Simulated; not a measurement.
# Ca(100) slab, 3 layers: phonon inputs changed, part 2 of 2

Aim: a phonon run on Ca(100) slab, 3 layers at the usual settings, then tests of other inputs against it.

DFT PBE, scalar-relativistic, plane waves, PAW.

So far, highest frequency on the path or at a solved wavevector (cm⁻¹): step 3 (the dispersion) 171.

## 4. Test: a typed displacement of 0.3 Å

The change under test: a typed displacement of 0.3 Å. A short step drowns in force noise and a long one picks up anharmonic terms. Against the base run the input also has finite displacements, to which this key belongs, in place of linear response, in the unit cell and a cap on SCF iterations.

Contents of input.yaml:

```yaml
crystal:
  lattice:
    - [2.6995633856, 2.6995633856, 0.0]
    - [-2.6995633856, 2.6995633856, 0.0]
    - [0.0, 0.0, 34.800026]
  atoms:
    - { symbol: Ca, position: [0.0, 0.0, 0.1869369891] }
    - { symbol: Ca, position: [0.5, 0.5, 0.2658043991] }
    - { symbol: Ca, position: [0.0, 0.0, 0.3446718091] }
  periodic: [true, true, false]
kpoints:
  mp_grid: { grid: [12, 12, 1] }
hamiltonian:
  xc: pbe
scf:
  occupations: { method: methfessel_paxton, width: 0.15 }
  max_iter: 70
output:
  eigenvalues: true
phonons:
  method: fd
  supercell: [1, 1, 1]
  amplitude: 0.3
```

On the command line:

```bash
dft run input.yaml --threads 8 --pin off --max-ram 14336MiB --backend cpu --events-out ev --progress --plain --runs-dir out
```

Numbers of over 12 decimals in the logs are rounded to 6 here.

The program printed:

```text
[...]
Crystal: 3 atoms, lattice volume = 507.220 Å³
Basis set: ecut = 420 eV, 9909 PW (Γ), exchange–correlation on 54×54×480 points (8 copies of the dense FFT grid, shifted against one another)
Bands: 19, of which v1, the nominal top of the filled ones, is band 15 counted from 1 (14 counted from 0)
Symmetry: 16 space group operations
k-points: 28 of 144
[...]
SCF iter   1: F=—  HF=-5449.729870 eV  |F-HF|=—  |Δ(HF+E_count)|=         —  Δρ=1.30e-3  dr2=9.75e-2  ethr=1.77e-3  ⟨swp⟩=15.5  Hψ=5254  notcnv=0
[...]
SCF iter   9: F=-5449.721783 eV  HF=-5449.721783 eV  |F-HF|=3.63e-10  |Δ(HF+E_count)|=   1.28e-9  S|Δr|=    0.00e0  Δρ=6.51e-8  dr2=1.46e-10  ethr=3.33e-12  ⟨swp⟩=9.9  Hψ=2863  notcnv=0
SCF 1 converged in 9 iterations: F = -5449.721783 eV  dr2 = 1.46e-10
[...]
Symmetry: 2 space group operations
k-points: 43 of 144 (time reversal used)
[...]
iter 1 solved again at ethr=4.21e-4 eV; its pass at ethr=3.10e-3 eV (dr2=1.26e-1 eV) is discarded
[...]
SCF iter  11: F=-5449.677334 eV  HF=-5449.677334 eV  |F-HF|=1.01e-10  |Δ(HF+E_count)|=  4.87e-10  S|Δr|=    0.00e0  Δρ=6.61e-8  dr2=4.76e-11  ethr=1.00e-12  ⟨swp⟩=6.2  Hψ=3232  notcnv=0
SCF 2 converged in 11 iterations: F = -5449.677334 eV  dr2 = 4.76e-11
[...]
SCF iter  10: F=-5449.690776 eV  HF=-5449.690776 eV  |F-HF|=1.19e-10  |Δ(HF+E_count)|=  8.48e-10  S|Δr|=    0.00e0  Δρ=5.08e-8  dr2=4.47e-11  ethr=1.00e-12  ⟨swp⟩=6.0  Hψ=3121  notcnv=0
SCF 3 converged in 10 iterations: F = -5449.690776 eV  dr2 = 4.47e-11
[...]
SCF iter  11: F=-5449.646202 eV  HF=-5449.646202 eV  |F-HF|=6.37e-11  |Δ(HF+E_count)|=  7.17e-10  S|Δr|=    0.00e0  Δρ=6.47e-8  dr2=2.86e-11  ethr=1.00e-12  ⟨swp⟩=5.8  Hψ=3131  notcnv=0
SCF 4 converged in 11 iterations: F = -5449.646202 eV  dr2 = 2.86e-11
[...]
SCF iter  10: F=-5449.646202 eV  HF=-5449.646202 eV  |F-HF|=1.31e-10  |Δ(HF+E_count)|=  6.98e-10  S|Δr|=    0.00e0  Δρ=4.19e-8  dr2=1.26e-11  ethr=1.00e-12  ⟨swp⟩=5.9  Hψ=3044  notcnv=0
SCF 5 converged in 10 iterations: F = -5449.646202 eV  dr2 = 1.26e-11
the harmonic batch is solved at displacements of 0.01875 Å and a dr2 threshold of 1.0e-9 eV too, to whose constants those of the typed 0.3 Å and 1.0e-9 eV are held (scf.occupations.method, Limitations)
SCF iter   1: F=—  HF=-5449.729870 eV  |F-HF|=—  |Δ(HF+E_count)|=         —  Δρ=1.30e-3  dr2=9.75e-2  ethr=1.77e-3  ⟨swp⟩=15.5  Hψ=5254  notcnv=0
[...]
SCF iter   9: F=-5449.721783 eV  HF=-5449.721783 eV  |F-HF|=3.63e-10  |Δ(HF+E_count)|=   1.28e-9  S|Δr|=    0.00e0  Δρ=6.51e-8  dr2=1.46e-10  ethr=3.33e-12  ⟨swp⟩=9.9  Hψ=2863  notcnv=0
SCF 6 converged in 9 iterations: F = -5449.721783 eV  dr2 = 1.46e-10
[...]
SCF iter   8: F=-5449.721640 eV  HF=-5449.721640 eV  |F-HF|=5.84e-10  |Δ(HF+E_count)|=   1.37e-9  S|Δr|=    0.00e0  Δρ=9.02e-8  dr2=7.29e-11  ethr=1.00e-12  ⟨swp⟩=6.7  Hψ=3449  notcnv=0
SCF 7 converged in 8 iterations: F = -5449.721640 eV  dr2 = 7.29e-11
[...]
SCF 8 converged in 8 iterations: F = -5449.721635 eV  dr2 = 7.44e-11
[...]
SCF iter   8: F=-5449.721493 eV  HF=-5449.721493 eV  |F-HF|=3.46e-11  |Δ(HF+E_count)|=   1.27e-9  S|Δr|=    0.00e0  Δρ=7.73e-8  dr2=4.94e-11  ethr=1.00e-12  ⟨swp⟩=6.1  Hψ=3175  notcnv=0
SCF 9 converged in 8 iterations: F = -5449.721493 eV  dr2 = 4.94e-11
[...]
SCF iter   8: F=-5449.721493 eV  HF=-5449.721493 eV  |F-HF|=2.20e-10  |Δ(HF+E_count)|=   1.03e-9  S|Δr|=    0.00e0  Δρ=7.82e-8  dr2=6.02e-11  ethr=1.00e-12  ⟨swp⟩=4.6  Hψ=3622  notcnv=0
SCF 10 converged in 8 iterations: F = -5449.721493 eV  dr2 = 6.02e-11
WARN: the harmonic batch is taken at displacements of 0.01875 Å and a dr2 threshold of 1.0e-9 eV from here on, in place of the typed 0.3 Å and 1.0e-9 eV, a step that its levels, its solves or its constants may not bear out (scf.occupations.method, Limitations); of what is allowed (1 % of a squared frequency or a pattern's product, and what the solves leave) the two part by 4.07
[...]
SCF iter   1: F=—  HF=-5449.729870 eV  |F-HF|=—  |Δ(HF+E_count)|=         —  Δρ=1.30e-3  dr2=9.75e-2  ethr=1.77e-3  ⟨swp⟩=15.5  Hψ=5254  notcnv=0
[...]
SCF iter   9: F=-5449.721783 eV  HF=-5449.721783 eV  |F-HF|=3.52e-10  |Δ(HF+E_count)|=   1.28e-9  S|Δr|=    0.00e0  Δρ=6.51e-8  dr2=1.46e-10  ethr=2.93e-12  ⟨swp⟩=9.9  Hψ=2872  notcnv=0
SCF 11 converged in 9 iterations: F = -5449.721783 eV  dr2 = 1.46e-10
[...]
SCF iter   8: F=-5449.721748 eV  HF=-5449.721748 eV  |F-HF|=3.03e-10  |Δ(HF+E_count)|=  6.76e-10  S|Δr|=    0.00e0  Δρ=4.43e-8  dr2=1.74e-11  ethr=1.00e-12  ⟨swp⟩=5.9  Hψ=3155  notcnv=0
SCF 12 converged in 8 iterations: F = -5449.721748 eV  dr2 = 1.74e-11
[...]
SCF iter   1: F=—  HF=-5449.721941 eV  |F-HF|=—  |Δ(HF+E_count)|=         —  Δρ=6.82e-5  dr2=1.31e-4  ethr=1.24e-5  ⟨swp⟩=3.7  Hψ=9974  notcnv=0
eigensolver tolerance schedule: the retry pair's looser diagonalisation over-reported the residual by 27.50 of it (diagonalisation noise at 0.12 of the residual, at the tolerance the schedule requests for it); recorded, not acted on — ethr = c·dr2/N_el stays at c = 1.0e-1
[...]
SCF iter   2: F=—  HF=-5449.721942 eV  |F-HF|=—  |Δ(HF+E_count)|=   1.53e-6  S|Δr|=    0.00e0  Δρ=3.62e-5  dr2=4.45e-5  ethr=4.36e-7  ⟨swp⟩=2.4  Hψ=1376  notcnv=0
[...]
SCF iter   8: F=-5449.721745 eV  HF=-5449.721745 eV  |F-HF|=2.04e-10  |Δ(HF+E_count)|=  8.84e-10  S|Δr|=    0.00e0  Δρ=4.69e-8  dr2=2.06e-11  ethr=1.00e-12  ⟨swp⟩=6.1  Hψ=3208  notcnv=0
SCF 13 converged in 8 iterations: F = -5449.721745 eV  dr2 = 2.06e-11
[...]
SCF iter   8: F=-5449.721710 eV  HF=-5449.721710 eV  |F-HF|=1.81e-10  |Δ(HF+E_count)|=  4.71e-10  S|Δr|=    0.00e0  Δρ=3.34e-8  dr2=1.07e-11  ethr=1.00e-12  ⟨swp⟩=5.0  Hψ=2843  notcnv=0
SCF 14 converged in 8 iterations: F = -5449.721710 eV  dr2 = 1.07e-11
[...]
SCF iter   8: F=-5449.721710 eV  HF=-5449.721710 eV  |F-HF|=1.71e-10  |Δ(HF+E_count)|=  4.77e-10  S|Δr|=    0.00e0  Δρ=3.59e-8  dr2=1.23e-11  ethr=1.00e-12  ⟨swp⟩=5.0  Hψ=2897  notcnv=0
SCF 15 converged in 8 iterations: F = -5449.721710 eV  dr2 = 1.23e-11
the harmonic batch is taken at displacements of 0.009375 Å and a dr2 threshold of 8.8e-10 eV from here on, in place of 0.01875 Å and 1.0e-9 eV, a step that its levels, its solves or its constants may not bear out (scf.occupations.method, Limitations); of what is allowed (1 % of a squared frequency or a pattern's product, and what the solves leave) the two part by 0.01
SCF converged after 9 iterations
[...]
Free energy (F): -5449.721783 eV
[...]
Internal energy: -5449.721337 eV  (E = F + TS)
E sigma→0 (E₀):  -5449.721671 eV
Entropy (-TS):   -0.000446 eV (-0.149 meV/atom)
Fermi energy:    -2.714084 eV
[...]
--- Forces (eV/Å), atoms counted from 1 ---
  atom   1  Ca     0.00000000     0.00000000     0.00037124
  atom   2  Ca     0.00000000     0.00000000     0.00000000
  atom   3  Ca     0.00000000     0.00000000    -0.00037124
  max |Σ_I F_I| component: 5.42e-20 eV/Å
--- Band table (eV; the first three rows and the last of 28) ---
  k-point 0: bands = [... 11 lower, -25.4603, -6.4871, -5.5066, -4.1226, -2.4258, -2.1788, -2.0886, -1.7158]
  k-point 1: bands = [... 11 lower, -25.4598, -6.4051, -5.4284, -4.0500, -2.3948, -2.1442, -2.0782, -1.7113]
  k-point 2: bands = [... 11 lower, -25.4584, -6.1637, -5.1993, -3.8394, -2.3126, -2.1514, -1.9839, -1.7290]
  k-point 27: bands = [... 11 lower, -25.4990, -2.9990, -2.9403, -2.6372, -2.1956, -2.1956, -1.9714, -1.9714]
--- Phonons: 4 displaced members + reference (amplitude 0.009375 Å, Σ member SCF iterations 32) ---
  symmetry images taken by strict's conditions (phonons.symmetry_images: auto; settled by no image being taken that strict refuses)
  ASR residual: 2.241e-4 → 0.000e0 eV/Å²; symmetrization residual: 1.356e-4 eV/Å²
  largest component of a force at the reference: 3.7e-4 eV/Å
  ASR residual per site (eV/Å²): 1.38e-4 2.24e-4 1.38e-4
  Γ frequencies (cm⁻¹): 0.00 0.00 0.00 67.10 67.10 88.32 115.12 115.12 154.28
[...]
zero-point energy: 0.045670 eV/cell   skipped modes (ω ≤ 0): 3   left out of the sums: 1.30e-3 of the cell's modes: C_V's classical limit lies that fraction below 3 k_B per atom; for a crystal, a wire or a layer, F and S can be off by more, and a phonons.interpolated_qmesh denser along its periods is the remedy for the sampling
```

The job ended after 62 s (8 threads of Arm Neoverse V2, shared host; peak memory 1.1 GiB; 7.9 min of CPU time).

This step gave:

| Property | Result |
| --- | --- |
| sum-rule residual before enforcement | 2.24e-4 eV/Å² |

Patterns of degenerate modes are one choice out of their space. Modes at Γ:

```tsv
mode	frequency (cm⁻¹)	symmetry
1	0.0	acoustic
2	0.0	acoustic
3	0.0	acoustic
4	67.1	Eg
5	67.1	Eg
6	88.3	A1g
7	115.1	Eu
8	115.1	Eu
9	154.3	A2u
```

With finite displacements and a typed displacement of 0.3 Å in place of linear response, the modes at Γ move by less than 0.1 cm⁻¹. The program judged the typed step too long and went on with 0.009375 Å, as its log says.

## 5. Test: response accuracy low

The change under test: response accuracy low. The key sets when the response loops end. Against the base run the input also has a 2×2×1 q mesh.

input.yaml, the sections that differ from step 4:

```yaml
scf:
  occupations: { method: methfessel_paxton, width: 0.15 }
phonons:
  method: dfpt
  qmesh: [2, 2, 1]
  temperatures: { t_max: 1000, t_step: 50 }
  qpath:
    path: [[0.0, 0.0, 0.0], [0.0, 0.5, 0.0], [0.5, 0.5, 0.0], [0.0, 0.0, 0.0]]
    npoints: 10
  response_accuracy: low
# crystal, kpoints, hamiltonian, output: as in step 4
```

The program printed:

```text
[...]
Crystal: 3 atoms, lattice volume = 507.220 Å³
Basis set: ecut = 420 eV, 9909 PW (Γ), exchange–correlation on 54×54×480 points (8 copies of the dense FFT grid, shifted against one another)
Bands: 19, of which v1, the nominal top of the filled ones, is band 15 counted from 1 (14 counted from 0)
Symmetry: 16 space group operations
k-points: 28 of 144 (irreducible under 8 space group operations)
[...]
SCF iter   1: F=—  HF=-5449.731411 eV  |F-HF|=—  |Δ(HF+E_count)|=         —  Δρ=1.30e-3  dr2=9.79e-2  ethr=1.77e-3  ⟨swp⟩=18.4  Hψ=11819  notcnv=0
[...]
SCF iter  10: F=-5449.721783 eV  HF=-5449.721783 eV  |F-HF|=2.55e-11  |Δ(HF+E_count)|=  4.20e-10  S|Δr|=    0.00e0  Δρ=9.64e-9  dr2=6.37e-13  ethr=1.00e-12  ⟨swp⟩=20.6  Hψ=4840  notcnv=0
SCF 1 converged in 10 iterations: F = -5449.721783 eV  dr2 = 6.37e-13
[...]
SCF converged after 10 iterations
[...]
Free energy (F): -5449.721783 eV
[...]
Internal energy: -5449.721337 eV  (E = F + TS)
E sigma→0 (E₀):  -5449.721671 eV
Entropy (-TS):   -0.000446 eV (-0.149 meV/atom)
Fermi energy:    -2.714091 eV
[...]
--- Band table (eV; the first three rows and the last of 28) ---
  k-point 0: bands = [... 11 lower, -25.4603, -6.4871, -5.5066, -4.1226, -2.4258, -2.1788, -2.0886, -1.7158 (-1.7158°), ... 4 higher]
  k-point 1: bands = [... 11 lower, -25.4598, -6.4052, -5.4284, -4.0500, -2.3948, -2.1442, -2.0782, -1.7113 (-1.7113°), ... 4 higher]
  k-point 2: bands = [... 11 lower, -25.4585, -6.1637, -5.1993, -3.8394, -2.3126, -2.1514, -1.9839, -1.7290, ... 4 higher]
  k-point 27: bands = [... 11 lower, -25.4991, -2.9991, -2.9403, -2.6372, -2.1956, -2.1956, -1.9714, -1.9714, ... 4 higher]
  ° read free of the cell's end (the report's vacuum.weakly_bound_levels)
[...]
ASR residual: 1.054e-4 → 0.000e0 eV/Å²; symmetrization residual: 6.167e-6 eV/Å²
[...]
ASR residual per site (eV/Å²): 1.01e-4 1.05e-4 9.34e-5
  Γ frequencies (cm⁻¹): 0.00 0.00 0.00 67.10 67.10 88.32 115.12 115.12 154.27
--- Phonons (arbitrary-q DFPT): 3 irreducible q on the 2×2×1 mesh ---
[...]
interpolated dispersion: 31 rows × 9 modes
[...]
```

Wall time 2 min (8 threads); peak memory 2.8 GiB; 15 min of CPU time.

Numbers from this step:

```
sum-rule residual before enforcement                  : 1.05e-4 eV/Å²
lowest frequency on the path                          : -10.72 cm⁻¹
lowest mode on the q mesh (acoustic modes at Γ apart) : 26.27 cm⁻¹
```

Frequencies (cm⁻¹) solved at each irreducible wavevector; negative means imaginary. Frequencies by wavevector, by row:

```tsv
q in reciprocal lattice units	star	mode 1	mode 2	mode 3	mode 4	mode 5	mode 6	mode 7	mode 8	mode 9
0 0 0	1	0	0	0	67.1	67.1	88.3	115.1	115.1	154.3
0 -0.5 0	2	26.3	31.5	74.9	75.6	99.5	108	137.5	153.6	157.2
-0.5 -0.5 0	1	82	95.4	130	142.5	142.5	155.2	155.2	171	171
```

Patterns of degenerate modes are one choice out of their space. Modes at Γ:

```tsv
mode	frequency (cm⁻¹)	symmetry
1	0.0	acoustic
2	0.0	acoustic
3	0.0	acoustic
4	67.1	Eg
5	67.1	Eg
6	88.3	A1g
7	115.1	Eu
8	115.1	Eu
9	154.3	A2u
```

With response accuracy low the modes at Γ move by less than 0.1 cm⁻¹.

## 6. Summary of results

* highest optical mode at the zone centre (no LO-TO term), base: 154 cm⁻¹
* lowest optical zone-centre mode, base: 67.1 cm⁻¹
* highest optical mode at the zone centre (no LO-TO term), a typed displacement of 0.3 Å: 154 cm⁻¹
* lowest optical zone-centre mode, a typed displacement of 0.3 Å: 67.1 cm⁻¹
* highest optical mode at the zone centre (no LO-TO term), response accuracy low: 154 cm⁻¹
* lowest optical zone-centre mode, response accuracy low: 67.1 cm⁻¹

**Reading.** With finite displacements and a typed displacement of 0.3 Å in place of linear response, the modes at Γ move by less than 0.1 cm⁻¹. The program judged the typed step too long and went on with 0.009375 Å, as its log says. With response accuracy low the modes at Γ move by less than 0.1 cm⁻¹. With no gap, or one that is small against the smearing, the frequencies hang on the k mesh and the smearing, most of all near Kohn anomalies. In a sheet or slab the interpolated bending branch near Γ is rough, since the rotational sum rule isn't imposed. The starting cell was built on a prototype and not taken from a measurement. These are harmonic frequencies at zero temperature: anharmonic shifts, linewidths and thermal expansion are left out.

[Logs are printed without paths, hosts, clocks, repeated set-up lines and the standing remarks that a program may print on its own settings, such as how far it seeks lower states.]

[Hosts, paths, dates, database ids (printed as entryN), source tags and the programs' standing remarks are cut or masked in the printed files.]
